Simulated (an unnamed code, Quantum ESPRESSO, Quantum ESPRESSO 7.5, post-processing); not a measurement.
## honeycomb GaN, 1 layer in an electric field

Wanted: polarisability and gap of honeycomb GaN, 1 layer against a perpendicular field.

Program: Quantum ESPRESSO 7.5. Level of theory: plane-wave DFT, PBE, GBRV ultrasoft pseudopotentials (geometry and cross-check by the unnamed code with PAW datasets; geometry under PBE). Results are calculated unless marked as measured.

This is a report of a sequence of runs, with most program output left out.

## Step 1: The structure

The cell holds 2 atoms: 1 N and 1 Ga. Its edges and angles: a = 3.210 Å, b = 3.210 Å, c = 17.000 Å, α = 90.0°, β = 90.0°, γ = 120.0°. It derives from GaN. Vacuum lies along c.

This sheet is a model structure: its symmetry is held, and its stability is not tested here.

## Step 2: Relaxation with the unnamed code

The geometry comes first, from a plane-wave PAW code, so that the later runs on this slab share one structure.

The input, input.yaml:

```yaml
crystal:
  lattice:
    - [3.21, 0.0, 0.0]
    - [-1.605, 2.7799415461, 0.0]
    - [0.0, 0.0, 17.0]
  atoms:
    - { symbol: "N", position: [0.6666666667, 0.3333333333, 0.5] }
    - { symbol: Ga, position: [0.3333333333, 0.6666666667, 0.5] }
kpoints:
  mp_grid: { grid: [12, 12, 1] }
hamiltonian:
  xc: pbe
scf:
  occupations: { method: fermi_dirac, width: 0.05 }
  convergence: { dr2_threshold: 1.0e-08 }
efield:
  axis: 3
  dipole_correction: true
  ramp_position: 0.97
  ramp_width: 0.04
relax:
  f_tol: 0.01
  cell: { fix: [c, alpha, beta] }
output:
  write_potential: true
  write_density: true
  volumetric_format: npy
```

Command:

```sh
$ dft run input.yaml --threads 2 --pin off --max-ram 4096MiB --backend cpu --events-out ev --progress --plain --runs-dir out
```

The job ended after 4.3 s (2 threads of Arm Neoverse V2, shared host; peak memory 0.41 GiB; 7.8 s of CPU time).

Little changed from the start: no atom moved by 0.005 Å and no cell edge by 0.1 %.

Read from the output:

* free energy: -4167.2065 eV
* Fermi energy: -1.981 eV
* gap by band count: 2.159 eV
* symmetry operations: 6
* dipole along the normal: -5.63e-6 e·Å
* vacuum level at the upper face over a Fermi level inside the gap: 4.183 eV
* vacuum level at the lower face over a Fermi level inside the gap: 4.183 eV

## Step 3: Self-consistent run: no field

The zero-field run is the reference. tefield and dipfield are on already, so that all runs share k-points and boundary.

Level of this step: plane-wave DFT, PBE, GBRV ultrasoft pseudopotentials (Quantum ESPRESSO 7.5).

The input, f0.in:

```
&control
  prefix = 'f0'
  outdir = './out'
  pseudo_dir = './pseudo'
  calculation = 'scf'
  tprnfor = .true.
  tefield = .true.
  dipfield = .true.
/
&system
  ibrav = 0
  nat = 2
  ntyp = 2
  ecutwfc = 40
  ecutrho = 200
  occupations = 'smearing'
  smearing = 'fd'
  degauss = 0.004
  edir = 3
  emaxpos = 0.97
  eopreg = 0.04
  eamp = 0.0
/
&electrons
  conv_thr = 1e-09
  mixing_beta = 0.4
  electron_maxstep = 120
  mixing_mode = 'plain'
/
ATOMIC_SPECIES
  N   14.0070  n_pbe_v1.2.uspp.F.UPF
  Ga  69.7230  ga_pbe_v1.4.uspp.F.UPF
CELL_PARAMETERS angstrom
  3.21113844543304 0.00000000000000 0.00000000000000
  -1.60556922271652 2.78092746881388 0.00000000000000
  0.00000000000000 0.00000000000000 17.00000000000000
ATOMIC_POSITIONS crystal
  N   0.666666666667 0.333333333333 0.500000039438
  Ga  0.333333333333 0.666666666667 0.499999960562
K_POINTS automatic
  12 12 1 0 0 0
```

Command:

```sh
$ OMP_NUM_THREADS=1 mpirun -n 2 pw.x -nk 2 -in f0.in > f0.out
```

Read from the output:

```
free energy                          : -5925.2312 eV
Fermi energy                         : -1.828 eV
dipole along the normal              : 0 e·Å
valence top, on the run's zero       : -2.917 eV
conduction bottom, on the run's zero : -0.7347 eV
gap by band count                    : 2.182 eV
```

The run needed 12 iterations to bring the estimated error under 1e-09 Ry.

## Step 4: Electrostatic potential

The vacuum level is read from the electrostatic potential (plot_num = 11), averaged over planes.

The input, f0.pot.in:

```
&inputpp
  prefix = 'f0'
  outdir = './out'
  filplot = 'f0.pot.dat'
  plot_num = 11
/
```

Command:

```sh
$ OMP_NUM_THREADS=1 mpirun -n 2 pp.x -in f0.pot.in > f0.pot.out
```

Read from the output:

```
slope of the potential above                                          : 3.87e-5 eV/Å
upper vacuum line continued to the top atoms, over the valence top    : 5.295 eV
slope of the potential below                                          : -3.43e-5 eV/Å
lower vacuum line continued to the bottom atoms, over the valence top : 5.295 eV
vacuum level at the upper face over the valence top of the mesh       : 5.295 eV
vacuum level at the lower face over the valence top of the mesh       : 5.295 eV
```

The vacuum is flat to 0.1 meV/Å, so its level is well defined. Inside the slab the curve depends on the local part of the pseudopotentials; only the vacuum level has a meaning of its own.

## Step 5: Bands along a path: no field

The density is frozen and the levels are solved along a path.

f0.bands.in is the input of step 3 with these lines changed:

```diff
@@ -1,7 +1,6 @@
 &control
-  prefix = 'f0'
+  prefix = 'f0.bands'
   outdir = './out'
   pseudo_dir = './pseudo'
-  calculation = 'scf'
-  tprnfor = .true.
+  calculation = 'bands'
   tefield = .true.
@@ -22,8 +21,9 @@
   eamp = 0.0
+  nbnd = 18
 /
 &electrons
-  conv_thr = 1e-09
+  conv_thr = 1e-07
   mixing_beta = 0.4
   electron_maxstep = 120
-  mixing_mode = 'plain'
+  mixing_mode = 'local-TF'
 /
@@ -39,3 +39,7 @@
   Ga  0.333333333333 0.666666666667 0.499999960562
-K_POINTS automatic
-  12 12 1 0 0 0
+K_POINTS crystal_b
+4
+  0.0000000000 0.0000000000 0.0000000000 14
+  0.5000000000 0.0000000000 0.0000000000 14
+  0.3333333333 0.3333333333 0.0000000000 14
+  0.0000000000 0.0000000000 0.0000000000 1
```

Command:

```sh
$ cp -r out/f0.save out/f0.bands.save
$ cp out/f0.xml out/f0.bands.xml
$ OMP_NUM_THREADS=1 mpirun -n 2 pw.x -nk 2 -in f0.bands.in > f0.bands.out
```

Read from the output:

| Quantity | Value |
| --- | --- |
| valence top, on the run's zero | -2.916 eV |
| conduction bottom, on the run's zero | -0.7345 eV |

Band numbers count within the set of bands kept for display. Electronic bands along the path, in eV, zero at the highest filled level of the SCF mesh; v1 is the highest filled band, c1 the lowest empty one:

| point | v3 | v2 | v1 | c1 | c2 | c3 | c4 |
| --- | --- | --- | --- | --- | --- | --- | --- |
| Γ | -2.57 | -0.30 | -0.30 | 2.18 | 4.76 | 4.92 | 5.80 |
| halfway | -3.51 | -1.66 | -1.26 | 4.18 | 5.34 | 6.20 | 7.00 |
| M | -6.08 | -2.08 | -0.34 | 4.78 | 5.25 | 8.25 | 9.23 |
| halfway | -5.87 | -3.15 | -0.19 | 4.93 | 6.43 | 8.52 | 9.23 |
| K | -5.56 | -4.24 | 0.00 | 5.08 | 7.40 | 8.88 | 9.34 |
| halfway | -3.89 | -1.93 | -1.39 | 4.76 | 5.40 | 6.65 | 7.26 |
| Γ | -2.57 | -0.30 | -0.30 | 2.18 | 4.76 | 4.92 | 5.80 |

Along this path the valence top lies at K and the conduction bottom at Γ.

## Step 6: SCF with pw.x: field 0.1 V/Å

eamp is the field in Hartree atomic units (1 a.u. = 51.42 V/Å). With dipfield on, it is the field in the vacuum beside an isolated sheet. The run starts from the density of the one before.

f1.in is the input of step 3 with these lines changed:

```diff
@@ -1,3 +1,3 @@
 &control
-  prefix = 'f0'
+  prefix = 'f1'
   outdir = './out'
@@ -21,3 +21,3 @@
   eopreg = 0.04
-  eamp = 0.0
+  eamp = 0.00194469
 /
@@ -28,2 +28,3 @@
   mixing_mode = 'plain'
+  startingpot = 'file'
 /
```

Command:

```sh
$ cp -r out/f0.save out/f1.save
$ OMP_NUM_THREADS=1 mpirun -n 2 pw.x -nk 2 -in f1.in > f1.out
```

This step gave:

| Property | Result |
| --- | --- |
| free energy | -5925.2318 eV |
| Fermi energy | -1.779 eV |
| dipole along the normal | 0.01270 e·Å |
| valence top, on the run's zero | -2.903 eV |
| conduction bottom, on the run's zero | -0.7222 eV |
| gap by band count | 2.180 eV |

The dipole goes from -0.0000 to 0.0127 e Å, 0.1270 e Å per V/Å.

## Step 7: Potential by pp.x

The input, f1.pot.in:

```
&inputpp
  prefix = 'f1'
  outdir = './out'
  filplot = 'f1.pot.dat'
  plot_num = 11
/
```

Command:

```sh
$ OMP_NUM_THREADS=1 mpirun -n 2 pp.x -in f1.pot.in > f1.pot.out
```

Numbers from this step:

```
slope of the potential above                                          : 0.1000 eV/Å
upper vacuum line continued to the top atoms, over the valence top    : 5.167 eV
slope of the potential below                                          : 0.09996 eV/Å
lower vacuum line continued to the bottom atoms, over the valence top : 5.424 eV
```

The slope in the vacuum is 0.100 eV/Å for an applied 0.10 V/Å, as it should be.

## Step 8: Self-consistent run: field 0.2 V/Å

f2.in is the input of step 6 with these lines changed:

```diff
@@ -1,3 +1,3 @@
 &control
-  prefix = 'f1'
+  prefix = 'f2'
   outdir = './out'
@@ -21,3 +21,3 @@
   eopreg = 0.04
-  eamp = 0.00194469
+  eamp = 0.00388938
 /
```

Command:

```sh
$ cp -r out/f0.save out/f2.save
$ OMP_NUM_THREADS=1 mpirun -n 2 pw.x -nk 2 -in f2.in > f2.out
```

This step gave:

| Property | Result |
| --- | --- |
| free energy | -5925.2337 eV |
| Fermi energy | -1.750 eV |
| dipole along the normal | 0.02542 e·Å |
| valence top, on the run's zero | -2.890 eV |
| conduction bottom, on the run's zero | -0.7137 eV |
| gap by band count | 2.176 eV |

The dipole goes from -0.0000 to 0.0254 e Å, 0.1271 e Å per V/Å.

## Step 9: Potential by pp.x

The input, f2.pot.in:

```
&inputpp
  prefix = 'f2'
  outdir = './out'
  filplot = 'f2.pot.dat'
  plot_num = 11
/
```

Command:

```sh
$ OMP_NUM_THREADS=1 mpirun -n 2 pp.x -in f2.pot.in > f2.pot.out
```

Read from the output:

* slope of the potential above: 0.2000 eV/Å
* upper vacuum line continued to the top atoms, over the valence top: 5.040 eV
* slope of the potential below: 0.2000 eV/Å
* lower vacuum line continued to the bottom atoms, over the valence top: 5.555 eV

The slope in the vacuum is 0.200 eV/Å for an applied 0.20 V/Å, as it should be.

## Step 10: Bands along a path: field 0.2 V/Å

f2.bands.in is the input of step 5 with these lines changed:

```diff
@@ -1,3 +1,3 @@
 &control
-  prefix = 'f0.bands'
+  prefix = 'f2.bands'
   outdir = './out'
@@ -20,3 +20,3 @@
   eopreg = 0.04
-  eamp = 0.0
+  eamp = 0.00388938
   nbnd = 18
```

Command:

```sh
$ cp -r out/f2.save out/f2.bands.save
$ cp out/f2.xml out/f2.bands.xml
$ OMP_NUM_THREADS=1 mpirun -n 2 pw.x -nk 2 -in f2.bands.in > f2.bands.out
```

Band numbers count within the set of bands kept for display. Electronic bands along the path, in eV, zero at the highest filled level of the SCF mesh; v1 is the highest filled band, c1 the lowest empty one:

| point | v3 | v2 | v1 | c1 | c2 | c3 | c4 |
| --- | --- | --- | --- | --- | --- | --- | --- |
| Γ | -2.57 | -0.30 | -0.30 | 2.18 | 4.28 | 5.02 | 5.64 |
| halfway | -3.51 | -1.66 | -1.26 | 4.16 | 5.27 | 5.80 | 6.88 |
| M | -6.08 | -2.08 | -0.34 | 4.77 | 5.25 | 8.22 | 8.92 |
| halfway | -5.87 | -3.15 | -0.19 | 4.93 | 6.43 | 8.48 | 9.16 |
| K | -5.56 | -4.24 | 0.00 | 5.08 | 7.40 | 8.84 | 9.37 |
| halfway | -3.89 | -1.93 | -1.39 | 4.72 | 5.40 | 6.14 | 7.37 |
| Γ | -2.57 | -0.30 | -0.30 | 2.18 | 4.28 | 5.02 | 5.64 |

Upper empty bands that drop with the field can be states of the vacuum, held by the sawtooth; they depend on the cell's width.

Along this path the valence top lies at K and the conduction bottom at Γ.

## Step 11: Ground state: field -0.2 V/Å

f3.in is the input of step 8 with these lines changed:

```diff
@@ -1,3 +1,3 @@
 &control
-  prefix = 'f2'
+  prefix = 'f3'
   outdir = './out'
@@ -21,3 +21,3 @@
   eopreg = 0.04
-  eamp = 0.00388938
+  eamp = -0.00388938
 /
```

Command:

```sh
$ cp -r out/f0.save out/f3.save
$ OMP_NUM_THREADS=1 mpirun -n 2 pw.x -nk 2 -in f3.in > f3.out
```

Numbers from this step:

- Fermi energy: -1.808 eV
- dipole along the normal: -0.02544 e·Å
- valence top, on the run's zero: -2.948 eV
- conduction bottom, on the run's zero: -0.7714 eV

The dipole goes from -0.0000 to -0.0254 e Å, 0.1272 e Å per V/Å.

## Step 12: Electrostatic potential

The input, f3.pot.in:

```
&inputpp
  prefix = 'f3'
  outdir = './out'
  filplot = 'f3.pot.dat'
  plot_num = 11
/
```

Command:

```sh
$ OMP_NUM_THREADS=1 mpirun -n 2 pp.x -in f3.pot.in > f3.pot.out
```

Numbers from this step:

| Property | Result |
| --- | --- |
| slope of the potential above | -0.1999 eV/Å |
| upper vacuum line continued to the top atoms, over the valence top | 5.555 eV |
| slope of the potential below | -0.2000 eV/Å |
| lower vacuum line continued to the bottom atoms, over the valence top | 5.040 eV |

The slope in the vacuum is -0.200 eV/Å for an applied -0.20 V/Å, as it should be.

Each curve counts from the valence top of its own run.

The runs together. The potential energy by z:

| z (Å) | potential at 0 V/Å (eV) | potential at 0.1 V/Å (eV) | potential at 0.2 V/Å (eV) | potential at -0.2 V/Å (eV) |
| --- | --- | --- | --- | --- |
| 0.0 | 5.30 | 4.94 | 4.58 | 6.02 |
| 0.5 | 5.30 | 4.62 | 3.96 | 6.64 |
| 1.0 | 5.30 | 4.67 | 4.06 | 6.54 |
| 1.5 | 5.30 | 4.72 | 4.16 | 6.44 |
| 2.0 | 5.30 | 4.77 | 4.26 | 6.34 |
| 2.5 | 5.30 | 4.82 | 4.36 | 6.24 |
| 3.0 | 5.30 | 4.87 | 4.46 | 6.14 |
| 3.5 | 5.30 | 4.92 | 4.56 | 6.04 |
| 4.0 | 5.30 | 4.97 | 4.66 | 5.94 |
| 4.5 | 5.29 | 5.02 | 4.75 | 5.84 |
| 5.0 | 5.29 | 5.07 | 4.85 | 5.74 |
| 5.5 | 5.29 | 5.11 | 4.94 | 5.63 |
| 6.0 | 5.26 | 5.13 | 5.01 | 5.51 |
| 6.5 | 5.14 | 5.06 | 4.98 | 5.30 |
| 7.0 | 4.64 | 4.60 | 4.56 | 4.72 |
| 7.5 | 2.52 | 2.51 | 2.49 | 2.55 |
| 8.0 | -6.95 | -6.96 | -6.96 | -6.94 |
| 8.5 | -19.2 | -19.2 | -19.2 | -19.2 |
| 9.0 | -6.95 | -6.95 | -6.94 | -6.96 |
| 9.5 | 2.52 | 2.53 | 2.55 | 2.49 |
| 10.0 | 4.64 | 4.68 | 4.72 | 4.56 |
| 10.5 | 5.14 | 5.22 | 5.30 | 4.98 |
| 11.0 | 5.26 | 5.38 | 5.51 | 5.01 |
| 11.5 | 5.29 | 5.46 | 5.63 | 4.95 |
| 12.0 | 5.29 | 5.52 | 5.74 | 4.85 |
| 12.5 | 5.29 | 5.57 | 5.84 | 4.76 |
| 13.0 | 5.30 | 5.62 | 5.94 | 4.66 |
| 13.5 | 5.30 | 5.67 | 6.04 | 4.56 |
| 14.0 | 5.30 | 5.72 | 6.14 | 4.46 |
| 14.5 | 5.30 | 5.77 | 6.24 | 4.36 |
| 15.0 | 5.30 | 5.82 | 6.34 | 4.26 |
| 15.5 | 5.30 | 5.87 | 6.44 | 4.16 |
| 16.0 | 5.30 | 5.92 | 6.54 | 4.06 |
| 16.5 | 5.30 | 5.90 | 6.50 | 4.10 |

## Step 13: Bands along a path: field -0.2 V/Å

f3.bands.in is the input of step 10 with these lines changed:

```diff
@@ -1,3 +1,3 @@
 &control
-  prefix = 'f2.bands'
+  prefix = 'f3.bands'
   outdir = './out'
@@ -20,3 +20,3 @@
   eopreg = 0.04
-  eamp = 0.00388938
+  eamp = -0.00388938
   nbnd = 18
```

Command:

```sh
$ cp -r out/f3.save out/f3.bands.save
$ cp out/f3.xml out/f3.bands.xml
$ OMP_NUM_THREADS=1 mpirun -n 2 pw.x -nk 2 -in f3.bands.in > f3.bands.out
```

Band numbers count within the set of bands kept for display. Electronic bands along the path, in eV, zero at the highest filled level of the SCF mesh; v1 is the highest filled band, c1 the lowest empty one:

| point | v3 | v2 | v1 | c1 | c2 | c3 | c4 |
| --- | --- | --- | --- | --- | --- | --- | --- |
| Γ | -2.57 | -0.30 | -0.30 | 2.18 | 4.32 | 5.09 | 5.68 |
| halfway | -3.51 | -1.66 | -1.26 | 4.16 | 5.28 | 5.88 | 6.95 |
| M | -6.08 | -2.08 | -0.34 | 4.77 | 5.25 | 8.22 | 8.93 |
| halfway | -5.87 | -3.15 | -0.19 | 4.93 | 6.43 | 8.48 | 9.16 |
| K | -5.56 | -4.24 | 0.00 | 5.08 | 7.40 | 8.84 | 9.37 |
| halfway | -3.89 | -1.93 | -1.39 | 4.72 | 5.40 | 6.23 | 7.48 |
| Γ | -2.57 | -0.30 | -0.30 | 2.18 | 4.32 | 5.09 | 5.68 |

Upper empty bands that drop with the field can be states of the vacuum, held by the sawtooth; they depend on the cell's width.

Along this path the valence top lies at K and the conduction bottom at Γ.

## Step 14: Density by pp.x

The density shows how far the electrons spill into the vacuum.

The input, f0.rho.in:

```
&inputpp
  prefix = 'f0'
  outdir = './out'
  filplot = 'f0.rho.dat'
  plot_num = 0
/
```

Command:

```sh
$ OMP_NUM_THREADS=1 mpirun -n 2 pp.x -in f0.rho.in > f0.rho.out
```

Read from the output:

- electrons by integration: 24.00 e

Mean over planes. Valence density, planar mean against z:

z (Å), valence density, planar mean (e/Å³) and a bar:
```
      5.0       0.00 
      5.5       0.00 
      6.0       0.00 
      6.5       0.01 
      7.0       0.03 
      7.5       0.13 #
      8.0       0.76 ######
      8.5       3.74 ##############################
      9.0       0.76 ######
      9.5       0.13 #
     10.0       0.03 
     10.5       0.01 
     11.0       0.00 
     11.5       0.00 
     12.0       0.00
```

Valence density in the ca plane at fractional y = 0.333, with atoms of N within 0.2 Å of it. It is the smooth field of the valence electrons, not physical close to the nuclei.

Ten steps, logarithmic in the rise over the least value, from '0' (0.0 e/Å³) to '9' (3.3 e/Å³), each cell a mean:
```
00000000000000000013577642100000000000000000
00000000000000000024799863100000000000000000
00000000000000000024799963100000000000000000
00000000000000000024689853100000000000000000
00000000000000000013567642100000000000000000
00000000000000000012455432000000000000000000
00000000000000000012355431000000000000000000
00000000000000000012455432000000000000000000
```
Columns run along c (17.0 Å), rows up along a (3.2 Å). Atoms in or near the plane, at fractional coordinates: N at (0.50, 0.67).

The density integrates to 24.000 electrons, as the 24 of the input ask.

## Step 15: Valence density

The input, f2.rho.in:

```
&inputpp
  prefix = 'f2'
  outdir = './out'
  filplot = 'f2.rho.dat'
  plot_num = 0
/
```

Command:

```sh
$ OMP_NUM_THREADS=1 mpirun -n 2 pp.x -in f2.rho.in > f2.rho.out
```

## Step 16: Charge moved by a field of 0.2 V/Å

This step gave:

| Quantity | Value |
| --- | --- |
| largest charge moved across a plane | 0.001034 e/Å² |
| dipole step | -0.5152 eV |

Planar mean against z:

z (Å), planar mean (e/Å³) and a bar from the least value:
```
        2    0.00000 ###############
        3    0.00000 ###############
        4    0.00000 ###############
        5    0.00002 ###############
        6    0.00012 ##################
        7    0.00059 ##############################
        8    0.00020 ####################
        9   -0.00023 #########
       10   -0.00058 
       11   -0.00011 ############
       12   -0.00001 ###############
       13    0.00000 ###############
       14    0.00000 ###############
       15    0.00000 ###############
```

(Continued in part 2 of 2.)

[Logs are printed without paths, hosts, clocks, repeated set-up lines and the standing remarks that a program may print on its own settings, such as how far it seeks lower states.]

[Hosts, paths, dates, database ids (printed as entryN), source tags and the programs' standing remarks are cut or masked in the printed files.]

[Maps of the electrostatic potential energy from the unnamed code leave out the sawtooth potential of an applied field or a dipole correction, so their vacuum need not be flat; planar profiles and work functions include it.]
